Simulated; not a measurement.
# YSb (model cell, started as CsCl type): a soft mode frozen in, part 2 of 3

Aim: this structure of YSb (model cell, started as CsCl type) is to be tested for unstable modes, and one is followed downhill.

DFT PBE, scalar-relativistic, plane waves, PAW.

So far, highest frequency on the path or at a solved wavevector (cm⁻¹): step 2 (phonons on a q mesh) 142. Also lowest frequency on the path (cm⁻¹): step 2 -80.1.

The structure was built from a prototype and need not be the compound's stable phase.

## Step 4: The mode frozen in, largest atomic shift 0.22 Å

The atoms are moved along the unstable eigenvector, the largest shift by 0.22 Å, with the cell fixed.

input.yaml reads:

```yaml
crystal:
  lattice:
    - [3.8018318259, 0.0, 0.0]
    - [0.0, 3.8018318259, 0.0]
    - [0.0, 0.0, 7.6036636518]
  atoms:
    - { symbol: "Y", position: [-0.0578668416, 0.0, 0.0] }
    - { symbol: "Y", position: [0.0578668416, 0.0, 0.5] }
    - { symbol: Sb, position: [0.5, 0.5, 0.25] }
    - { symbol: Sb, position: [0.5, 0.5, 0.75] }
kpoints:
  mp_grid: { grid: [12, 12, 6] }
hamiltonian:
  xc: pbe
scf:
  occupations: { method: methfessel_paxton, width: 0.2 }
output:
  forces: true
  stress: true
  eigenvalues: true
```

Launch:

```
$ dft run input.yaml --threads 4 --pin off --max-ram 7168MiB --backend cpu --events-out ev --progress --plain --runs-dir out
```

Numbers of over 12 decimals in the logs are rounded to 6 here.

Output:

```text
[...]
Crystal: 4 atoms, lattice volume = 109.903 Å³
Basis set: ecut = 420 eV, 2153 PW (Γ), exchange–correlation on 54×54×108 points (8 copies of the dense FFT grid, shifted against one another)
Bands: 32, of which v1, the nominal top of the filled ones, is band 26 counted from 1 (25 counted from 0)
Symmetry: 8 space group operations
[...]
k-points: 196 of 864
[...]
k-point 0: bands = [... 22 lower, 10.8839, 10.9425, 10.9831, 11.0121, 11.8355, 11.8802, 12.5210, 14.1219, ... 2 higher]
  k-point 1: bands = [... 22 lower, 10.8169, 10.8271, 10.9765, 11.1130, 11.7372, 12.0875, 12.3835, 14.2102, ... 2 higher]
  k-point 2: bands = [... 22 lower, 10.7780, 10.8932, 10.9852, 11.3681, 11.4996, 12.0630, 12.5514, 13.9548, ... 2 higher]
  k-point 195: bands = [... 22 lower, 8.0636, 8.0636, 9.7271, 9.7271, 11.8967, 11.8967, 13.7525, 13.7525, ... 2 higher]
[key lines of the parts left out:]
SCF converged after 6 iterations
Free energy (F): -20669.674818 eV
Fermi energy:    11.532903 eV
P = ⅓ Tr σ = 0.4172 GPa (4.172 kbar)
```

Run time: 9.1 s. Hardware: 4 threads of Arm Neoverse V1, shared host; peak memory 0.75 GiB; 35 s of CPU time.

This step gave:

```yaml
pressure: 0.4172 GPa
energy_from_the_undistorted_cell: -8.903 meV/atom
```

The energy, extrapolated to zero smearing, is -8.90 meV/atom against the undistorted cell.

The run ends at a pressure of 0.42 GPa, with forces up to 0.036 eV/Å.

## Step 5: Energy along the mode, all amplitudes (two of the runs are shown above)

An imaginary frequency means negative curvature, so the energy should fall and then rise again as anharmonic terms take over.

This step gave:

```
depth at the lowest point sampled  : 8.903 meV/atom
largest atomic shift at that point : 0.22 Å
```

The energy from the parent by largest atomic shift:

| largest atomic shift (Å) | energy from the parent (meV/atom) |
| --- | --- |
| 0.000 | 0 |
| 0.040 | -0.705 |
| 0.080 | -2.55 |
| 0.140 | -5.93 |
| 0.220 | -8.90 |
| 0.320 | -7.05 |
| 0.450 | 9.71 |

Displacement at unit largest shift by atom:

| atom | x (Å) | y (Å) | z (Å) | size |
| --- | --- | --- | --- | --- |
| Y1 | -1.00 | 0.00 | 0.00 | 1.00 |
| Y2 | 1.00 | 0.00 | 0.00 | 1.00 |
| Sb3 | 0.00 | 0.00 | 0.00 | 0.00 |
| Sb4 | 0.00 | 0.00 | 0.00 | 0.00 |

The lowest of the steps tried is at 0.22 Å, 8.90 meV/atom below the parent; the bottom of the well need not coincide with a step.

## Step 6: Relaxation from the frozen mode

Starting from the lowest point found, all atoms and the cell are let go, so that strain and other modes of the same symmetry can join in.

input.yaml: that of step 4 with these lines changed.

```diff
@@ -20 +20,6 @@
   eigenvalues: true
+relax:
+  adjacent_minimum: "off"
+  f_tol: 0.002
+  max_steps: 120
+  cell: { stress_tol: 0.03 }
```

Output:

```text
[...]
Crystal: 4 atoms, lattice volume = 109.903 Å³
Basis set: ecut = 420 eV, 2153 PW (Γ), exchange–correlation on 54×54×108 points (8 copies of the dense FFT grid, shifted against one another)
Bands: 32, of which v1, the nominal top of the filled ones, is band 26 counted from 1 (25 counted from 0)
Symmetry: 8 space group operations
[...]
k-points: 196 of 864
[...]
SCF iter   1: F=—  HF=-20669.682765 eV  |F-HF|=—  |Δ(HF+E_count)|=         —  Δρ=4.40e-3  dr2=4.29e-2  ethr=1.77e-3  ⟨swp⟩=6.0  Hψ=26630  notcnv=0
[...]
SCF iter   6: F=-20669.674818 eV  HF=-20669.674818 eV  |F-HF|=1.40e-8  |Δ(HF+E_count)|=   6.23e-7  S|Δr|=    0.00e0  Δρ=7.36e-6  dr2=5.74e-8  ethr=1.92e-10  ⟨swp⟩=5.5  Hψ=31058  notcnv=0
SCF 1 converged in 6 iterations: F = -20669.674818 eV  dr2 = 5.74e-8
[...]
relax step   1: F+E_penalty+E_count = -20669.67481812 eV  Δ(F+E_penalty+E_count) = +0.000e0 eV  max|allowed force component| = 3.552e-2 eV/Å  Δτ_max = 0.0000 Å  P = +0.417 GPa  Ω = 109.903 Å³  (6 SCF iters, dr2 threshold 1.00e-7 eV, accepted)
Crystal: 4 atoms, lattice volume = 111.081 Å³
Basis set: ecut = 420 eV, 2161 PW (Γ), exchange–correlation on 54×54×108 points (8 copies of the dense FFT grid, shifted against one another)
[...]
SCF iter   5: F=-20669.692665 eV  HF=-20669.692665 eV  |F-HF|=4.33e-8  |Δ(HF+E_count)|=   1.22e-7  S|Δr|=    0.00e0  Δρ=1.15e-5  dr2=1.67e-7  ethr=7.69e-10  ⟨swp⟩=7.2  Hψ=27239  notcnv=0
SCF 2 converged in 5 iterations: F = -20669.692665 eV  dr2 = 1.67e-7
[...]
relax step   2: F+E_penalty+E_count = -20669.69266531 eV  Δ(F+E_penalty+E_count) = -1.785e-2 eV  max|allowed force component| = 9.510e-2 eV/Å  Δτ_max = 0.0195 Å  P = -0.278 GPa  Ω = 111.081 Å³  energy of the carried Pulay correction = -1.428e-4 eV  (5 SCF iters, dr2 threshold 4.00e-7 eV, accepted)
Crystal: 4 atoms, lattice volume = 110.974 Å³
Basis set: ecut = 420 eV, 2139 PW (Γ), exchange–correlation on 54×54×108 points (8 copies of the dense FFT grid, shifted against one another)
[...]
SCF iter   6: F=-20669.751988 eV  HF=-20669.751988 eV  |F-HF|=1.29e-7  |Δ(HF+E_count)|=   4.22e-7  S|Δr|=    0.00e0  Δρ=1.57e-5  dr2=2.28e-7  ethr=7.69e-10  ⟨swp⟩=4.9  Hψ=30324  notcnv=0
the search or the solves at the SCF's close seem to have found levels that the self-consistency loop had missed (the run counts 1). By its estimate they hold under 1e-12 electrons; where the run keeps them, the occupations were computed again with them
SCF 3 converged in 6 iterations: F = -20669.751988 eV  dr2 = 2.28e-7
[...]
relax step   3: F+E_penalty+E_count = -20669.75198841 eV  Δ(F+E_penalty+E_count) = -5.932e-2 eV  max|allowed force component| = 5.508e-2 eV/Å  Δτ_max = 0.1221 Å  P = -0.351 GPa  Ω = 110.974 Å³  energy of the carried Pulay correction = -1.298e-4 eV  (6 SCF iters, dr2 threshold 4.00e-7 eV, accepted)
[... from here on, the SCF cycles and remarks between the steps are left out ...]
relax step   4: F+E_penalty+E_count = -20669.75466748 eV  Δ(F+E_penalty+E_count) = -2.679e-3 eV  max|allowed force component| = 1.536e-1 eV/Å  Δτ_max = 0.0845 Å  P = +0.096 GPa  Ω = 110.153 Å³  energy of the carried Pulay correction = -3.046e-5 eV  (6 SCF iters, dr2 threshold 4.00e-7 eV, accepted)
relax step   5: F+E_penalty+E_count = -20669.74220093 eV  Δ(F+E_penalty+E_count) = +1.247e-2 eV  max|allowed force component| = 2.372e-2 eV/Å  Δτ_max = 0.1022 Å  P = +0.113 GPa  Ω = 109.879 Å³  energy of the carried Pulay correction = +2.950e-6 eV  (6 SCF iters, dr2 threshold 4.00e-7 eV, rejected (line search))
relax step   6: F+E_penalty+E_count = -20669.77822835 eV  Δ(F+E_penalty+E_count) = -2.356e-2 eV  max|allowed force component| = 5.649e-2 eV/Å  Δτ_max = 0.0976 Å  P = +0.788 GPa  Ω = 108.157 Å³  energy of the carried Pulay correction = +2.144e-4 eV  (9 SCF iters, accepted)
relax step   7: F+E_penalty+E_count = -20669.77549100 eV  Δ(F+E_penalty+E_count) = +2.737e-3 eV  max|allowed force component| = 3.363e-2 eV/Å  Δτ_max = 0.0033 Å  P = -0.434 GPa  Ω = 110.574 Å³  energy of the carried Pulay correction = -8.153e-5 eV  (6 SCF iters, dr2 threshold 4.00e-7 eV, rejected (line search))
relax step   8: F+E_penalty+E_count = -20669.78496426 eV  Δ(F+E_penalty+E_count) = -6.736e-3 eV  max|allowed force component| = 6.434e-3 eV/Å  Δτ_max = 0.0263 Å  P = +0.086 GPa  Ω = 109.243 Å³  energy of the carried Pulay correction = +8.063e-5 eV  (9 SCF iters, accepted)
relax step   9: F+E_penalty+E_count = -20669.78518615 eV  Δ(F+E_penalty+E_count) = -2.219e-4 eV  max|allowed force component| = 1.353e-3 eV/Å  Δτ_max = 0.0121 Å  P = +0.004 GPa  Ω = 109.529 Å³  energy of the carried Pulay correction = +4.566e-5 eV  (5 SCF iters, dr2 threshold 6.38e-8 eV, accepted)
relax step  10: F+E_penalty+E_count = -20669.78518923 eV  Δ(F+E_penalty+E_count) = -3.073e-6 eV  max|allowed force component| = 1.511e-4 eV/Å  Δτ_max = 0.0027 Å  P = +0.003 GPa  Ω = 109.565 Å³  energy of the carried Pulay correction = +4.125e-5 eV  (7 SCF iters, accepted)
Basis set: ecut = 420 eV, 2145 PW (Γ), exchange–correlation on 48×54×108 points (8 copies of the dense FFT grid, shifted against one another)
[...]
SCF iter   5: F=-20669.785157 eV  HF=-20669.785157 eV  |F-HF|=3.64e-12  |Δ(HF+E_count)|=  4.37e-11  S|Δr|=    0.00e0  Δρ=6.97e-8  dr2=4.31e-12  ethr=1.00e-12  ⟨swp⟩=5.2  Hψ=30407  notcnv=0
SCF 11 converged in 5 iterations: F = -20669.785157 eV  dr2 = 4.31e-12
relax step  11: F+E_penalty+E_count = -20669.78515744 eV  Δ(F+E_penalty+E_count) = +3.179e-5 eV  max|allowed force component| = 1.656e-4 eV/Å  Δτ_max = 0.0000 Å  P = -0.000 GPa  Ω = 109.565 Å³  stress off target by 5.47e-3 GPa  SCF on the basis re-selected at this cell (its energy is not comparable with the rows above)  (5 SCF iters)
basis re-selected at this cell: Δ(F+E_penalty+E_count) = +3.179e-5 eV, ΔP = -0.003 GPa vs the last step (what re-selecting the basis moved, of the pressure what is left beyond the Pulay correction that the steps carried, after the strain that the cell walked since its last selection, with what the two solves' SCF thresholds leave and, on support functions, any second-order correction that the steps lacked; it is no measure of the basis error at this ecutwfc). The dense FFT grid was sized anew with the basis: this SCF ran on 24×27×54 points, the steps before it on 27×27×54, so part of this shift can come from that change (see relax.cell in the input reference). [rest of the remark cut]
SCF converged after 5 iterations
[...]
Free energy (F): -20669.785157 eV
[...]
Internal energy: -20669.785218 eV  (E = F + TS)
E sigma→0 (E₀):  -20669.785172 eV
Entropy (-TS):   0.000060 eV (0.015 meV/atom)
Fermi energy:    11.598883 eV
[...]
--- Forces (eV/Å), atoms counted from 1 ---
  atom   1  Y      0.00016558     0.00000000     0.00000000
  atom   2  Y     -0.00016558     0.00000000     0.00000000
  atom   3  Sb    -0.00000000     0.00000000     0.00000000
  atom   4  Sb    -0.00000000     0.00000000     0.00000000
  max |Σ_I F_I| component: 2.71e-20 eV/Å
--- Stress (GPa, compression-positive) ---
       -0.005473       0.000000       0.000000
        0.000000       0.000771       0.000000
        0.000000       0.000000       0.003740
  P = ⅓ Tr σ = -0.0003 GPa (-0.003 kbar)
--- Band table (eV; the first three rows and the last of 196) ---
  k-point 0: bands = [... 22 lower, 10.8156, 10.9999, 11.0588, 11.1303, 11.1854, 12.6617, 13.8709, 14.0197, ... 2 higher]
  k-point 1: bands = [... 22 lower, 10.1216, 10.8938, 10.9455, 11.1155, 11.7380, 12.7762, 13.5767, 14.1925, ... 2 higher]
  k-point 2: bands = [... 22 lower, 10.1354, 10.6805, 10.9558, 11.0763, 12.1403, 13.0422, 13.1334, 14.1989, ... 2 higher]
  k-point 195: bands = [... 22 lower, 8.3937, 8.3937, 9.6378, 9.6378, 12.0503, 12.0503, 13.7856, 13.7856, ... 2 higher]
--- Relaxed structure (10 steps of the walk, 8 accepted, 1 SCFs on fresh bases) ---
  F+E_penalty+E_count = -20669.78515744 eV   max|allowed force component| = 1.656e-4 eV/Å   (the final SCF, on the basis selected at the relaxed cell)
  cell:  # Å, volume = 109.5647 Å³
    - [3.451598, 0.0, 0.0]
    - [0.0, 4.004316, 0.0]
    - [0.0, 0.0, 7.927241]
  atoms:
    - { symbol: Y, position: [-0.088647, 0, 0] }
    - { symbol: Y, position: [0.088647, 0, 0.5] }
    - { symbol: Sb, position: [0.5, 0.5, 0.25] }
    - { symbol: Sb, position: [0.5, 0.5, 0.750000] }
```

It took 2 min on 4 threads; peak memory 0.81 GiB.

Relaxation path:

| step | energy less that of the first step (eV) | largest force component (eV/Å) | pressure (GPa) | volume (Å³) |
| --- | --- | --- | --- | --- |
| 1 | 0.0000 | 0.0355 | 0.42 | 109.90 |
| 2 | -0.0178 | 0.0951 | -0.28 | 111.08 |
| 3 | -0.0772 | 0.0551 | -0.35 | 110.97 |
| 4 | -0.0798 | 0.1536 | 0.10 | 110.15 |
| 5 | -0.0674 | 0.0237 | 0.11 | 109.88 |
| 6 | -0.1034 | 0.0565 | 0.79 | 108.16 |
| 7 | -0.1007 | 0.0336 | -0.43 | 110.57 |
| 8 | -0.1101 | 0.0064 | 0.09 | 109.24 |
| 9 | -0.1104 | 0.0014 | 0.00 | 109.53 |
| 10 | -0.1104 | 0.0002 | 0.00 | 109.56 |
| 11* | -0.1103 | 0.0002 | 0.00 | 109.56 |

Relaxation steps marked * repeat the geometry before them on a plane-wave basis chosen anew for their cell, so energy and pressure can jump there. Relaxation steps 5, 7 were tried and not accepted.

Forces are held to the 8 operations that the run works with; a distortion that breaks them can't arise in this run.

| cell as run | before | after | change |
| --- | --- | --- | --- |
| a (Å) | 3.802 | 3.452 | -9.2 % |
| b (Å) | 3.802 | 4.004 | +5.3 % |
| c (Å) | 7.604 | 7.927 | +4.3 % |
| volume (Å³/atom) | 27.48 | 27.39 | -0.3 % |

The atoms that moved most (Å, as changes of fractional coordinates times the final cell):

| atom | dx | dy | dz | length |
| --- | --- | --- | --- | --- |
| Y1 | -0.106 | 0.000 | 0.000 | 0.106 |
| Y2 | 0.106 | 0.000 | 0.000 | 0.106 |

Final coordinates:

```
Y Sb
1.0
     3.45160    0.00000    0.00000
     0.00000    4.00432    0.00000
     0.00000    0.00000    7.92724
Y Sb
2 2
Direct
  0.91135 0.00000 0.00000
  0.08865 0.00000 0.50000
  0.50000 0.50000 0.25000
  0.50000 0.50000 0.75000
```

Numbers from this step:

```yaml
pressure: -3.21e-4 GPa
volume_per_atom: 27.39 Å³
```

The distorted start has space group Pmma; the relaxation ends in Pmma.

## Step 7: The new phase in its own primitive cell

The relaxed structure is symmetrised, reduced to its primitive cell and relaxed tightly, as its phonons need.

input.yaml, the sections that differ from step 6:

```yaml
crystal:
  lattice:
    - [7.9272405774, 0.0, 0.0]
    - [0.0, 4.0043159491, 0.0]
    - [0.0, 0.0, 3.4515978224]
  atoms:
    - { symbol: "Y", position: [0.75, 0.0, 0.9113532855] }
    - { symbol: "Y", position: [0.25, 0.0, 0.0886467145] }
    - { symbol: Sb, position: [0.5, 0.5, 0.5] }
    - { symbol: Sb, position: [0.0, 0.5, 0.5] }
kpoints:
  mp_grid: { grid: [6, 10, 12] }
relax:
  adjacent_minimum: "off"
  f_tol: 0.001
  max_steps: 60
  cell: { stress_tol: 0.01 }
# hamiltonian, scf, output: as in step 6
```

Output:

```text
[...]
Crystal: 4 atoms, lattice volume = 109.565 Å³
Basis set: ecut = 420 eV, 2145 PW (Γ), exchange–correlation on 108×54×48 points (8 copies of the dense FFT grid, shifted against one another)
Bands: 32, of which v1, the nominal top of the filled ones, is band 26 counted from 1 (25 counted from 0)
Symmetry: 8 space group operations
[...]
k-points: 168 of 720
[...]
--- Relaxed structure (3 steps of the walk, 3 accepted, 1 SCFs on fresh bases) ---
[...]
cell:  # Å, volume = 109.5798 Å³
    - [7.925553, 0, 1.0850098048744732e-19]
    - [0, 4.005856, 0]
    - [0, 0, 3.451482]
  atoms:
    - { symbol: Y, position: [0.75, 0, 0.911220] }
    - { symbol: Y, position: [0.25, 0, 0.088780] }
    - { symbol: Sb, position: [0.5, 0.5, 0.5] }
    - { symbol: Sb, position: [0, 0.5, 0.5] }
[key lines of the parts left out:]
SCF converged after 5 iterations
Free energy (F): -20669.786067 eV
Fermi energy:    11.596432 eV
P = ⅓ Tr σ = 0.0005 GPa (0.005 kbar)
```

The job ended after 33 s (4 threads; peak memory 0.74 GiB).

Little changed from the start: no atom moved by 0.005 Å and no cell edge by 0.1 %.

Numbers from this step:

```yaml
pressure: 4.84e-4 GPa
```

The largest force component left is 0.56 meV/Å and the pressure is 0.000 GPa, within the tolerances set. The cell now holds 27.39 Å³/atom.

(Part 2 of 3 ends here.)

[Logs are printed without paths, hosts, clocks, repeated set-up lines and the standing remarks that a program may print on its own settings, such as how far it seeks lower states.]

[Hosts, paths, dates, database ids (printed as entryN), source tags and the programs' standing remarks are cut or masked in the printed files.]
